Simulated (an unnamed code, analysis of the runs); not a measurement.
# linear Pd-S chain: one bond drawn out, part 3 of 4

Aim: how does the conductance of a linear Pd-S chain fall as one bond is opened?

unnamed code; DFT PBE, plane waves, PAW; relaxation of a chain's period (the session's first sound run).

So far, conductance of the junction (G₀): step 4 (the open system, stretch of the bond -0.2 Å) 2.12; step 5 (stretch of the bond 0.3 Å) 1.98. Also conductance of the lead as this run defines it (G₀): step 3 (the perfect wire) 2.25.

### Step 7. Transmission between the leads, stretch of the bond 0.7 Å

This step: DFT PBE, plane waves, PAW; transmission of a junction in a chain (unnamed code).

The bond is now opened by 0.7 Å, the other bonds kept.

The cell differs from the one that the last finished run ended in (c 26.033 → 26.433 Å).

Input file input.yaml:

```yaml
crystal:
  lattice:
    - [7.5, 0.0, 0.0]
    - [0.0, 7.5, 0.0]
    - [0.0, 0.0, 26.4325840998]
  atoms:
    - { symbol: Pd, position: [0.5, 0.5, 0.0] }
    - { symbol: S, position: [0.5, 0.5, 0.081126461] }
    - { symbol: Pd, position: [0.5, 0.5, 0.162252922] }
    - { symbol: S, position: [0.5, 0.5, 0.243379384] }
    - { symbol: Pd, position: [0.5, 0.5, 0.324505845] }
    - { symbol: S, position: [0.5, 0.5, 0.405632306] }
    - { symbol: Pd, position: [0.5, 0.5, 0.513241233] }
    - { symbol: S, position: [0.5, 0.5, 0.594367694] }
    - { symbol: Pd, position: [0.5, 0.5, 0.675494155] }
    - { symbol: S, position: [0.5, 0.5, 0.756620616] }
    - { symbol: Pd, position: [0.5, 0.5, 0.837747078] }
    - { symbol: S, position: [0.5, 0.5, 0.918873539] }
kpoints:
  mp_grid: { grid: [1, 1, 5] }
scf:
  occupations: { method: fermi_dirac, width: 0.05 }
hamiltonian:
  xc: pbe
output:
  transmission:
    e_range: [-2, 2]
    de: 0.035
    kmesh: [1, 1]
    reduced_basis: true
    leads: [[10, 0]]
  dos: { projected: true, e_range: [-4, 3] }
  write_potential: true
  write_density: true
  volumetric_format: npy
```

Command:

```
> dft run input.yaml --threads 4 --pin off --max-ram 8192MiB --backend cpu --events-out ev --progress --plain --runs-dir out
```

Numbers of over 12 decimals in the logs are rounded to 6 here.

Log:

```text
[...]
Crystal: 12 atoms, lattice volume = 1486.833 Å³
Basis set: ecut = 420 eV, 29089 PW (Γ)
Bands: 87, of which v1, the nominal top of the filled ones, is band 72 counted from 1 (71 counted from 0)
Symmetry: 8 space group operations
[...]
k-points: 3 of 5 (time reversal used)
[...]
basis      : 497 plane waves across, 34 finite elements along
  points     : 1, standing for a mesh of 1 x 1
[...]
filled         : 58.8 meV over the level at which it is neutral
    channels       : 2.000000e0 a spin
[...]
junction   : crystal 0 to crystal 0, 1.77 to 23.91 Å
    transmission   : 1.167653e0 a spin
[...]
conductance    : 1.6538e14 S/m² at 300 K (1.6691e14 on every other energy)
[...]
resistance     : 2.5353e-3 Ω µm² beyond half of each lead's own
[key lines of the parts left out:]
SCF converged after 12 iterations
Free energy (F): -47240.034653 eV
Fermi energy:    -3.582939 eV
```

It took 33 s on 4 threads of Intel Xeon Platinum 8488C (Sapphire Rapids), shared host; peak memory 2 GiB.

The transmission, one spin by energy, zero at the Fermi level:

energy (eV), transmission, one spin and a bar:
```
    -2.00       0.00 
    -1.90       0.00 
    -1.79       0.00 
    -1.69       0.40 #######
    -1.58       0.64 ###########
    -1.48       0.78 #############
    -1.37       0.87 ###############
    -1.23       0.94 ################
    -1.12       0.97 ################
    -1.02       0.99 #################
    -0.92       1.01 #################
    -0.81       1.04 ##################
    -0.70       1.08 ##################
    -0.60       1.15 ###################
    -0.49       1.23 #####################
    -0.39       1.32 ######################
    -0.28       1.41 ########################
    -0.18       1.63 ############################
    -0.07       1.77 ##############################
    -0.01       1.17 ####################
     0.07       1.15 ####################
     0.17       1.10 ###################
     0.28       1.01 #################
     0.38       0.91 ###############
     0.48       0.80 ##############
     0.59       0.69 ############
     0.69       0.61 ##########
     0.80       0.54 #########
     0.91       0.47 ########
     1.01       0.27 #####
     1.11       0.00 
     1.22       0.00 
     1.36       0.00 
     1.47       0.00 
     1.57       0.00 
     1.68       0.00 
     1.78       0.00 
     1.89       0.00 
     1.99       0.00
```

The conductance is 1.20 G₀, with 2 channels a spin open in the lead. The conductance is 0.61 times that of the last run that gave one. The lead's Hamiltonian steps by 59.7 meV, which the program calls too much for a lead. The largest term of the program's error estimate is 23 %.

### Step 8. Transmission, stretch of the bond 1.2 Å

The bond is now opened by 1.2 Å, the other bonds kept.

The cell differs from the one that the last finished run ended in (c 26.433 → 26.933 Å).

input.yaml, the sections that differ from step 7:

```yaml
crystal:
  lattice:
    - [7.5, 0.0, 0.0]
    - [0.0, 7.5, 0.0]
    - [0.0, 0.0, 26.9325840998]
  atoms:
    - { symbol: Pd, position: [0.5, 0.5, 0.0] }
    - { symbol: S, position: [0.5, 0.5, 0.079620359] }
    - { symbol: Pd, position: [0.5, 0.5, 0.159240718] }
    - { symbol: S, position: [0.5, 0.5, 0.238861076] }
    - { symbol: Pd, position: [0.5, 0.5, 0.318481435] }
    - { symbol: S, position: [0.5, 0.5, 0.398101794] }
    - { symbol: Pd, position: [0.5, 0.5, 0.522277847] }
    - { symbol: S, position: [0.5, 0.5, 0.601898206] }
    - { symbol: Pd, position: [0.5, 0.5, 0.681518565] }
    - { symbol: S, position: [0.5, 0.5, 0.761138924] }
    - { symbol: Pd, position: [0.5, 0.5, 0.840759282] }
    - { symbol: S, position: [0.5, 0.5, 0.920379641] }
# kpoints, scf, hamiltonian, output: as in step 7
```

Log:

```text
[...]
Crystal: 12 atoms, lattice volume = 1514.958 Å³
Basis set: ecut = 420 eV, 29643 PW (Γ)
Bands: 87, of which v1, the nominal top of the filled ones, is band 72 counted from 1 (71 counted from 0)
Symmetry: 8 space group operations
[...]
k-points: 3 of 5 (time reversal used)
[...]
filled         : 68.9 meV over the level at which it is neutral
    channels       : 2.000000e0 a spin
[...]
junction   : crystal 0 to crystal 0, 2.52 to 25.16 Å
    transmission   : 3.504645e-1 a spin
[...]
conductance    : 4.8167e13 S/m² at 300 K (4.8691e13 on every other energy)
[...]
resistance     : 1.7199e-2 Ω µm² beyond half of each lead's own
[key lines of the parts left out:]
SCF converged after 14 iterations
Free energy (F): -47239.465025 eV
Fermi energy:    -3.590258 eV
```

It took 39 s on 4 threads; peak memory 2.1 GiB.

Transmission, one spin against energy, zero at the Fermi level:

energy (eV), transmission, one spin and a bar:
```
    -2.00      0.000 
    -1.90      0.000 
    -1.79      0.000 
    -1.69      0.131 ########
    -1.58      0.179 ###########
    -1.48      0.209 #############
    -1.37      0.224 ##############
    -1.23      0.231 ##############
    -1.12      0.231 ##############
    -1.02      0.229 ##############
    -0.92      0.230 ##############
    -0.81      0.235 ###############
    -0.70      0.250 ################
    -0.60      0.279 #################
    -0.49      0.323 ####################
    -0.39      0.379 ########################
    -0.28      0.433 ###########################
    -0.21      0.479 ##############################
    -0.18      0.476 ##############################
    -0.07      0.354 ######################
    -0.01      0.350 ######################
     0.07      0.338 #####################
     0.17      0.308 ###################
     0.28      0.271 #################
     0.38      0.234 ###############
     0.48      0.202 #############
     0.59      0.173 ###########
     0.69      0.147 #########
     0.80      0.120 ########
     0.91      0.086 #####
     1.01      0.031 ##
     1.11      0.000 
     1.22      0.000 
     1.36      0.000 
     1.47      0.000 
     1.57      0.000 
     1.68      0.000 
     1.78      0.000 
     1.89      0.000 
     1.99      0.000
```

The conductance is 0.350 G₀, with 2 channels a spin open in the lead. The conductance is 0.29 times that of the last run that gave one. The lead's Hamiltonian steps by 84.6 meV, which the program calls too much for a lead. The largest term of the program's error estimate is 8 %.

### Step 9. The open system, stretch of the bond 1.8 Å

The bond is now opened by 1.8 Å, the other bonds kept.

The cell differs from the one that the last finished run ended in (c 26.933 → 27.533 Å).

Input file input.yaml:

```yaml
crystal:
  lattice:
    - [7.5, 0.0, 0.0]
    - [0.0, 7.5, 0.0]
    - [0.0, 0.0, 27.5325840998]
  atoms:
    - { symbol: Pd, position: [0.5, 0.5, 0.0] }
    - { symbol: S, position: [0.5, 0.5, 0.077885243] }
    - { symbol: Pd, position: [0.5, 0.5, 0.155770486] }
    - { symbol: S, position: [0.5, 0.5, 0.23365573] }
    - { symbol: Pd, position: [0.5, 0.5, 0.311540973] }
    - { symbol: S, position: [0.5, 0.5, 0.389426216] }
    - { symbol: Pd, position: [0.5, 0.5, 0.532688541] }
    - { symbol: S, position: [0.5, 0.5, 0.610573784] }
    - { symbol: Pd, position: [0.5, 0.5, 0.688459027] }
    - { symbol: S, position: [0.5, 0.5, 0.76634427] }
    - { symbol: Pd, position: [0.5, 0.5, 0.844229514] }
    - { symbol: S, position: [0.5, 0.5, 0.922114757] }
kpoints:
  mp_grid: { grid: [1, 1, 5] }
scf:
  occupations: { method: fermi_dirac, width: 0.05 }
hamiltonian:
  xc: pbe
output:
  transmission:
    e_range: [-2, 2]
    de: 0.035
    kmesh: [1, 1]
    reduced_basis: true
    leads: [[10, 0]]
  dos: { projected: true, e_range: [-4, 3] }
  write_potential: true
  write_density: true
  volumetric_format: npy
  elf: true
```

Log:

```text
[...]
Crystal: 12 atoms, lattice volume = 1548.708 Å³
Basis set: ecut = 420 eV, 30317 PW (Γ)
Bands: 87, of which v1, the nominal top of the filled ones, is band 72 counted from 1 (71 counted from 0)
Symmetry: 8 space group operations
[...]
k-points: 3 of 5 (time reversal used)
[...]
basis      : 497 plane waves across, 35 finite elements along
  points     : 1, standing for a mesh of 1 x 1
[...]
filled         : 82.7 meV over the level at which it is neutral
    channels       : 2.000000e0 a spin
[...]
junction   : crystal 0 to crystal 0, 1.77 to 25.01 Å
    transmission   : 6.180876e-2 a spin
[...]
conductance    : 8.4418e12 S/m² at 300 K (8.5362e12 on every other energy)
[...]
resistance     : 1.1488e-1 Ω µm² beyond half of each lead's own
[key lines of the parts left out:]
SCF converged after 15 iterations
Free energy (F): -47239.162065 eV
Fermi energy:    -3.606324 eV
```

It took 41 s on 4 threads; peak memory 2.1 GiB.

Transmission, one spin against energy, zero at the Fermi level:

energy (eV), transmission, one spin and a bar:
```
    -2.00     0.0000 
    -1.90     0.0000 
    -1.79     0.0000 
    -1.69     0.0263 #############
    -1.58     0.0316 ###############
    -1.48     0.0348 #################
    -1.37     0.0369 ##################
    -1.23     0.0380 ##################
    -1.12     0.0377 ##################
    -1.02     0.0369 ##################
    -0.92     0.0359 #################
    -0.81     0.0356 #################
    -0.70     0.0365 ##################
    -0.60     0.0394 ###################
    -0.49     0.0447 ######################
    -0.39     0.0523 #########################
    -0.28     0.0586 ############################
    -0.18     0.0564 ###########################
    -0.07     0.0611 ##############################
    -0.01     0.0618 ##############################
     0.07     0.0603 #############################
     0.17     0.0546 ##########################
     0.28     0.0467 #######################
     0.38     0.0389 ###################
     0.48     0.0322 ################
     0.59     0.0271 #############
     0.69     0.0236 ###########
     0.80     0.0213 ##########
     0.91     0.0190 #########
     1.01     0.0011 #
     1.11     0.0000 
     1.22     0.0000 
     1.36     0.0000 
     1.47     0.0000 
     1.57     0.0000 
     1.68     0.0000 
     1.78     0.0000 
     1.89     0.0000 
     1.99     0.0000
```

The conductance is 0.0613 G₀, with 2 channels a spin open in the lead. The conductance is 0.18 times that of the last run that gave one. The lead's Hamiltonian steps by 84.3 meV, which the program calls too much for a lead.

### Step 10. Landauer integrals

This step: Landauer integrals over the computed T(E), interpolated linearly between its energies (analysis of the runs above).

This step gave:

```yaml
conductance_at_300_k_interpolated_from_t_e: 0.06124 G₀
thermopower_at_300_k: 0.9616 μV/K
lorenz_number_over_l0: 0.9764
```

T(E) held rigid; rough near sharp steps of T(E). Conductance at 300 K against shift of the leads' level:

shift of the leads' level (eV), log10 conductance at 300 K (G₀) and a bar from the least value:
```
    -1.65       -1.6 ##########################
    -1.60       -1.5 ##########################
    -1.50       -1.5 ###########################
    -1.45       -1.5 ###########################
    -1.35       -1.4 ###########################
    -1.30       -1.4 ###########################
    -1.20       -1.4 ###########################
    -1.15       -1.4 ###########################
    -1.05       -1.4 ###########################
    -1.00       -1.4 ###########################
    -0.90       -1.4 ###########################
    -0.85       -1.4 ###########################
    -0.75       -1.4 ###########################
    -0.70       -1.4 ###########################
    -0.60       -1.4 ############################
    -0.55       -1.4 ############################
    -0.45       -1.3 #############################
    -0.40       -1.3 #############################
    -0.30       -1.2 ##############################
    -0.25       -1.2 ##############################
    -0.15       -1.2 ##############################
    -0.10       -1.2 ##############################
     0.00       -1.2 ##############################
     0.05       -1.2 ##############################
     0.15       -1.3 #############################
     0.20       -1.3 #############################
     0.30       -1.3 ############################
     0.35       -1.4 ############################
     0.45       -1.5 ###########################
     0.50       -1.5 ##########################
     0.60       -1.6 #########################
     0.65       -1.6 #########################
     0.75       -1.7 ########################
     0.80       -1.7 ########################
     0.90       -1.7 #######################
     0.95       -1.9 ######################
     1.05       -2.8 ##########
     1.10       -3.5
```

T(E) held rigid; rough near sharp steps of T(E). The thermopower at 300 K by shift of the leads' level:

```csv
shift of the leads' level (eV),thermopower at 300 K (μV/K)
-1.65,-19.5
-1.55,-7.97
-1.45,-4.72
-1.35,-2.53
-1.25,-0.664
-1.20,0.132
-1.10,1.32
-1.00,1.74
-0.90,1.08
-0.80,-0.796
-0.70,-3.73
-0.60,-7.15
-0.50,-9.93
-0.40,-9.80
-0.30,-3.98
-0.25,-0.424
-0.15,-3.28
-0.05,-1.43
0.05,3.47
0.15,8.00
0.25,11.2
0.35,12.9
0.45,12.9
0.55,11.7
0.65,9.66
0.70,8.52
0.80,7.85
0.90,24.0
1.00,138
1.10,415
```

The two levels move by half the bias each and T(E) is held rigid. The current from the zero-bias T(E) by bias:

```csv
bias (V),current from the zero-bias T(E) (μA)
0.000,0
0.100,0.473
0.200,0.938
0.300,1.39
0.400,1.82
0.500,2.24
0.600,2.65
0.700,3.03
0.800,3.39
0.900,3.72
1.000,4.03
1.100,4.31
1.200,4.58
1.300,4.83
1.400,5.07
1.500,5.30
1.600,5.52
1.700,5.74
1.800,5.95
1.900,6.15
2.000,6.34
```

The thermopower is 0.962 μV/K. The Lorenz ratio is 0.98, where the Wiedemann-Franz law gives 1. Moving the level by up to 0.1 eV either way gives -3.3 to 5.9 μV/K.

### Step 11. The open system, stretch of the bond 2.5 Å

This step: DFT PBE, plane waves, PAW; transmission of a junction in a chain (unnamed code).

The bond is now opened by 2.5 Å, the other bonds kept.

The cell differs from the one that the last finished run ended in (c 27.533 → 28.233 Å).

Input file input.yaml:

```yaml
crystal:
  lattice:
    - [7.5, 0.0, 0.0]
    - [0.0, 7.5, 0.0]
    - [0.0, 0.0, 28.2325840998]
  atoms:
    - { symbol: Pd, position: [0.5, 0.5, 0.0] }
    - { symbol: S, position: [0.5, 0.5, 0.075954153] }
    - { symbol: Pd, position: [0.5, 0.5, 0.151908306] }
    - { symbol: S, position: [0.5, 0.5, 0.227862459] }
    - { symbol: Pd, position: [0.5, 0.5, 0.303816611] }
    - { symbol: S, position: [0.5, 0.5, 0.379770764] }
    - { symbol: Pd, position: [0.5, 0.5, 0.544275083] }
    - { symbol: S, position: [0.5, 0.5, 0.620229236] }
    - { symbol: Pd, position: [0.5, 0.5, 0.696183389] }
    - { symbol: S, position: [0.5, 0.5, 0.772137541] }
    - { symbol: Pd, position: [0.5, 0.5, 0.848091694] }
    - { symbol: S, position: [0.5, 0.5, 0.924045847] }
kpoints:
  mp_grid: { grid: [1, 1, 5] }
scf:
  occupations: { method: fermi_dirac, width: 0.05 }
hamiltonian:
  xc: pbe
output:
  transmission:
    e_range: [-2, 2]
    de: 0.035
    kmesh: [1, 1]
    reduced_basis: true
    leads: [[10, 0]]
  dos: { projected: true, e_range: [-4, 3] }
  write_potential: true
  write_density: true
  volumetric_format: npy
```

Log:

```text
[...]
Crystal: 12 atoms, lattice volume = 1588.083 Å³
Basis set: ecut = 420 eV, 31079 PW (Γ)
Bands: 87, of which v1, the nominal top of the filled ones, is band 72 counted from 1 (71 counted from 0)
Symmetry: 8 space group operations
[...]
k-points: 3 of 5 (time reversal used)
[...]
basis      : 497 plane waves across, 36 finite elements along
  points     : 1, standing for a mesh of 1 x 1
[...]
filled         : 77.3 meV over the level at which it is neutral
    channels       : 2.000000e0 a spin
[...]
junction   : crystal 0 to crystal 0, 2.52 to 26.46 Å
    transmission   : 7.232898e-3 a spin
[...]
conductance    : 9.9866e11 S/m² at 300 K (1.0095e12 on every other energy)
[...]
resistance     : 9.9777e-1 Ω µm² beyond half of each lead's own
[key lines of the parts left out:]
SCF converged after 15 iterations
Free energy (F): -47239.034631 eV
Fermi energy:    -3.634322 eV
```

Elapsed: 35 s, on 4 threads; peak memory 2.1 GiB; 2.1 min of CPU time.

The conductance is 0.00725 G₀, with 2 channels a spin open in the lead. The conductance is 0.12 times that of the last run that gave one. The lead's Hamiltonian steps by 85.9 meV, which the program calls too much for a lead. The largest term of the program's error estimate is 11 %.

### Step 12. Transmission, stretch of the bond 3.3 Å

The bond is now opened by 3.3 Å, the other bonds kept.

The cell differs from the one that the last finished run ended in (c 28.233 → 29.033 Å).

input.yaml, the sections that differ from step 11:

```yaml
crystal:
  lattice:
    - [7.5, 0.0, 0.0]
    - [0.0, 7.5, 0.0]
    - [0.0, 0.0, 29.0325840998]
  atoms:
    - { symbol: Pd, position: [0.5, 0.5, 0.0] }
    - { symbol: S, position: [0.5, 0.5, 0.073861217] }
    - { symbol: Pd, position: [0.5, 0.5, 0.147722435] }
    - { symbol: S, position: [0.5, 0.5, 0.221583652] }
    - { symbol: Pd, position: [0.5, 0.5, 0.29544487] }
    - { symbol: S, position: [0.5, 0.5, 0.369306087] }
    - { symbol: Pd, position: [0.5, 0.5, 0.556832695] }
    - { symbol: S, position: [0.5, 0.5, 0.630693913] }
    - { symbol: Pd, position: [0.5, 0.5, 0.70455513] }
    - { symbol: S, position: [0.5, 0.5, 0.778416348] }
    - { symbol: Pd, position: [0.5, 0.5, 0.852277565] }
    - { symbol: S, position: [0.5, 0.5, 0.926138783] }
# kpoints, scf, hamiltonian, output: as in step 11
```

Log:

```text
[...]
Crystal: 12 atoms, lattice volume = 1633.083 Å³
Basis set: ecut = 420 eV, 31865 PW (Γ)
Bands: 87, of which v1, the nominal top of the filled ones, is band 72 counted from 1 (71 counted from 0)
Symmetry: 8 space group operations
[...]
k-points: 3 of 5 (time reversal used)
[...]
basis      : 497 plane waves across, 37 finite elements along
  points     : 1, standing for a mesh of 1 x 1
[...]
filled         : 83.7 meV over the level at which it is neutral
    channels       : 2.000000e0 a spin
[...]
junction   : crystal 0 to crystal 0, 1.77 to 26.51 Å
    transmission   : 6.761437e-4 a spin
[...]
conductance    : 9.5816e10 S/m² at 300 K (9.6816e10 on every other energy)
[...]
resistance     : 1.0433e1 Ω µm² beyond half of each lead's own
[key lines of the parts left out:]
SCF converged after 15 iterations
Free energy (F): -47238.982341 eV
Fermi energy:    -3.673100 eV
```

Run time: 40 s. Hardware: 4 threads; peak memory 2.2 GiB; 2.4 min of CPU time.

The conductance is 7.0e-4 G₀, with 2 channels a spin open in the lead. The conductance is 0.096 times that of the last run that gave one. The lead's Hamiltonian steps by 86.5 meV, which the program calls too much for a lead. The largest term of the program's error estimate is 50 %.

(Continued in part 4 of 4.)

[Logs are printed without paths, hosts, clocks, repeated set-up lines and the standing remarks that a program may print on its own settings, such as how far it seeks lower states.]

[Hosts, paths, dates, database ids (printed as entryN), source tags and the programs' standing remarks are cut or masked in the printed files.]
